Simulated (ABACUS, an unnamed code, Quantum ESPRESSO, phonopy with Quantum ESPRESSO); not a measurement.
# Be3Ga (Pm-3m): zone-centre modes from displaced atoms, part 2 of 2

Is this structure of Be3Ga (Pm-3m) stable at the zone centre?

Quantum ESPRESSO 7.5; DFT PBE, scalar-relativistic, plane waves, PseudoDojo norm-conserving pseudopotentials (first level; the others are named where they enter).

So far. Step 4 (Forces on displaced atoms, Quantum ESPRESSO PBE (own …): The largest force components lie between 0.031 and 0.068 eV/Å. Step 5 (Force constants by phonopy, Quantum ESPRESSO PBE (own …): The lowest optical mode at Γ lies at 234 cm⁻¹.

The structure was built from a prototype and need not be the compound's stable phase.

## 6. Relaxing the cell, ABACUS PBE

A level has its own equilibrium cell, which is sought here. Plane waves with PseudoDojo NC potentials: the basis doesn't move with the atoms and converges with the cutoff.

This step: DFT PBE, scalar-relativistic, plane waves, PseudoDojo norm-conserving pseudopotentials (ABACUS 3.10.1).

The input, relax.py:

```python
import os
import numpy as np
from ase.io import read, write
import re
import subprocess
from ase.calculators.calculator import Calculator, all_changes
from ase.data import atomic_masses, atomic_numbers
from ase.units import Bohr, GPa
from ase.constraints import FixSymmetry
from ase.optimize import BFGS
from ase.filters import FrechetCellFilter

INPUT = """INPUT_PARAMETERS
calculation scf
basis_type pw
dft_functional pbe
ecutwfc 92.0
pseudo_dir ../pseudo
smearing_method fd
smearing_sigma 0.00735
scf_thr 1e-10
scf_nmax 200
mixing_type broyden
mixing_beta 0.5
symmetry 1
cal_force 1
cal_stress 1
"""
KPT = "K_POINTS\n0\nGamma\n12 12 12 0 0 0\n"


class Abacus(Calculator):
    implemented_properties = ['energy', 'free_energy', 'forces', 'stress']

    def calculate(self, atoms=None, properties=None, system_changes=all_changes):
        super().calculate(atoms, properties, system_changes)
        a, d = self.atoms, self.directory
        elements = list(dict.fromkeys(a.symbols))
        stru = 'ATOMIC_SPECIES\n' + ''.join(f'{e} {atomic_masses[atomic_numbers[e]]:.4f} {e}.upf\n' for e in elements)
        stru += f'\nLATTICE_CONSTANT\n{1 / Bohr:.10f}\n\nLATTICE_VECTORS\n' + ''.join('%.10f %.10f %.10f\n' % tuple(v) for v in a.cell)
        stru += '\nATOMIC_POSITIONS\nDirect\n'
        for e in elements:
            x = a.get_scaled_positions(wrap=False)[a.symbols == e]
            stru += f'\n{e}\n0.0\n{len(x)}\n' + ''.join('%.10f %.10f %.10f 1 1 1\n' % tuple(v) for v in x)
        os.makedirs(d, exist_ok=True)
        for name, text in (('INPUT', INPUT), ('KPT', KPT), ('STRU', stru)):
            open(f'{d}/{name}', 'w').write(text)
        subprocess.run('abacus > abacus.out', shell=True, cwd=d, check=True)
        log = open(f'{d}/OUT.ABACUS/running_scf.log').read()
        if 'convergence has not been achieved' in log:
            raise RuntimeError('SCF not converged')
        rows = lambda head, n, k: np.array([l.split()[-3:] for l in log.split(head)[-1].split('\n') if len(l.split()) == k and re.search(r'\d\.\d', l)][:n], float)
        self.results['energy'] = self.results['free_energy'] = float(re.findall(r'!FINAL_ETOT_IS\s+(\S+)', log)[-1])
        self.results['forces'] = rows('TOTAL-FORCE (eV/Angstrom)', len(a), 4)
        if 'TOTAL-STRESS' in log:
            self.results['stress'] = -rows('TOTAL-STRESS (KBAR)', 3, 3).flat[[0, 4, 8, 5, 2, 1]] * 0.1 * GPa


def calculator(label):
    return Abacus(directory=label)

atoms = read('POSCAR')
atoms.set_constraint(FixSymmetry(atoms, symprec=1e-3))
atoms.calc = calculator('relax')
opt = BFGS(FrechetCellFilter(atoms), trajectory='relax.traj')
if not opt.run(fmax=0.002, steps=80):
    raise RuntimeError('relaxation not converged')
print('cell', atoms.cell.cellpar().round(4), 'volume per atom', round(atoms.get_volume() / len(atoms), 4))
```

The input, POSCAR:

```
Ga Be
 1.0000000000000000
     3.4788265000000020    0.0000000000000000    0.0000000000000000
     0.0000000000000000    3.4788265000000020    0.0000000000000000
     0.0000000000000000    0.0000000000000000    3.4788265000000020
 Ga  Be 
   1   3
Direct
  0.0000000000000000  0.0000000000000000  0.0000000000000000
  0.0000000000000000  0.5000000000000000  0.5000000000000000
  0.5000000000000000  0.0000000000000000  0.5000000000000000
  0.5000000000000000  0.5000000000000000  0.0000000000000000
```

The run is started by

```sh
> OMP_NUM_THREADS=2 python relax.py
```

The log of the run:

```text
Info: Local MPI proc number: 1,OpenMP thread number: 2,Total thread number: 2,Local thread limit: 256
      [clock times left out]
Step          Energy          fmax
BFGS:    0    -3218.954018        0.000380
cell [ 3.4788  3.4788  3.4788 90.     90.     90.    ] volume per atom 10.5254
```

No atom moved by 0.005 Å in the relaxation.

Its volume is that of the first level within 0.05 %. The cutoff is raised for this step, since the stress converges more slowly than the forces and a low one would shrink the cell.

## 7. Forces on displaced atoms, ABACUS PBE (own cell)

The input, forces.py:

```python
import os
import numpy as np
from ase.io import read, write
import re
import subprocess
from ase.calculators.calculator import Calculator, all_changes
from ase.data import atomic_masses, atomic_numbers
from ase.units import Bohr, GPa
from glob import glob

INPUT = """INPUT_PARAMETERS
calculation scf
basis_type pw
dft_functional pbe
ecutwfc 76.0
pseudo_dir ../pseudo
smearing_method fd
smearing_sigma 0.00735
scf_thr 1e-10
scf_nmax 200
mixing_type broyden
mixing_beta 0.5
symmetry 1
cal_force 1
cal_stress 0
"""
KPT = "K_POINTS\n0\nGamma\n12 12 12 0 0 0\n"


class Abacus(Calculator):
    implemented_properties = ['energy', 'free_energy', 'forces', 'stress']

    def calculate(self, atoms=None, properties=None, system_changes=all_changes):
        super().calculate(atoms, properties, system_changes)
        a, d = self.atoms, self.directory
        elements = list(dict.fromkeys(a.symbols))
        stru = 'ATOMIC_SPECIES\n' + ''.join(f'{e} {atomic_masses[atomic_numbers[e]]:.4f} {e}.upf\n' for e in elements)
        stru += f'\nLATTICE_CONSTANT\n{1 / Bohr:.10f}\n\nLATTICE_VECTORS\n' + ''.join('%.10f %.10f %.10f\n' % tuple(v) for v in a.cell)
        stru += '\nATOMIC_POSITIONS\nDirect\n'
        for e in elements:
            x = a.get_scaled_positions(wrap=False)[a.symbols == e]
            stru += f'\n{e}\n0.0\n{len(x)}\n' + ''.join('%.10f %.10f %.10f 1 1 1\n' % tuple(v) for v in x)
        os.makedirs(d, exist_ok=True)
        for name, text in (('INPUT', INPUT), ('KPT', KPT), ('STRU', stru)):
            open(f'{d}/{name}', 'w').write(text)
        subprocess.run('abacus > abacus.out', shell=True, cwd=d, check=True)
        log = open(f'{d}/OUT.ABACUS/running_scf.log').read()
        if 'convergence has not been achieved' in log:
            raise RuntimeError('SCF not converged')
        rows = lambda head, n, k: np.array([l.split()[-3:] for l in log.split(head)[-1].split('\n') if len(l.split()) == k and re.search(r'\d\.\d', l)][:n], float)
        self.results['energy'] = self.results['free_energy'] = float(re.findall(r'!FINAL_ETOT_IS\s+(\S+)', log)[-1])
        self.results['forces'] = rows('TOTAL-FORCE (eV/Angstrom)', len(a), 4)
        if 'TOTAL-STRESS' in log:
            self.results['stress'] = -rows('TOTAL-STRESS (KBAR)', 3, 3).flat[[0, 4, 8, 5, 2, 1]] * 0.1 * GPa


def calculator(label):
    return Abacus(directory=label)

forces = []
for name in sorted(glob('POSCAR-*')):
    atoms = read(name, format='vasp')
    atoms.calc = calculator(name.replace('POSCAR', 'disp'))
    forces.append(atoms.get_forces())
    print(name, 'energy', round(atoms.get_potential_energy(), 6), 'eV  largest force', round(float(abs(forces[-1]).max()), 5), 'eV/A', flush=True)
np.save('forces.npy', np.array(forces))
```

POSCAR is that of step 6.

The input, displace.py:

```python
import phonopy
from phonopy.interface.calculator import read_crystal_structure, write_supercells_with_displacements

cell, info = read_crystal_structure('POSCAR', interface_mode='vasp')
ph = phonopy.Phonopy(cell, supercell_matrix=[1, 1, 1], primitive_matrix='P')
ph.generate_displacements(distance=0.01)
write_supercells_with_displacements('vasp', ph.supercell, ph.supercells_with_displacements)
ph.save('phonopy_disp.yaml')
print(len(ph.supercells_with_displacements), 'displaced supercells of', len(ph.supercell), 'atoms')
```

The run is started by

```sh
> python displace.py
> OMP_NUM_THREADS=2 python forces.py
```

The log of the run:

```text
Info: Local MPI proc number: 1,OpenMP thread number: 2,Total thread number: 2,Local thread limit: 256
POSCAR-001 energy -3218.934058 eV  largest force 0.06835 eV/A
Info: Local MPI proc number: 1,OpenMP thread number: 2,Total thread number: 2,Local thread limit: 256
```

The run was cut off at its time limit.

The time allotted to this level ran out, so this level gives no phonons.

## 8. Summary of results

```json
{
 "space group after relaxation": "Pm-3m",
 "highest optical zone-centre mode (no LO-TO term) (first level)": "396.4 cm⁻¹"
}
```

In words: With Quantum ESPRESSO PBE the optical modes of Be3Ga at the zone centre run from 234 to 396 cm⁻¹, so it is stable at Γ. No phonons were obtained from ABACUS PBE. These are harmonic frequencies at zero temperature: anharmonic shifts and linewidths and thermal expansion are left out. In a metal the frequencies hang on the k mesh and the smearing, most of all near Kohn anomalies. The runs are without spin polarisation, although the cell has an odd electron count or an open d or f shell, so a magnetic state was not tested. The structure is a hypothetical one, built on a prototype.

[Host names and launcher messages were left out of these logs when they were recorded.]

[Logs are printed without paths, hosts, clocks, repeated set-up lines and the standing remarks that a program may print on its own settings, such as how far it seeks lower states.]

[Hosts, paths, dates, database ids (printed as entryN), source tags and the programs' standing remarks are cut or masked in the printed files.]
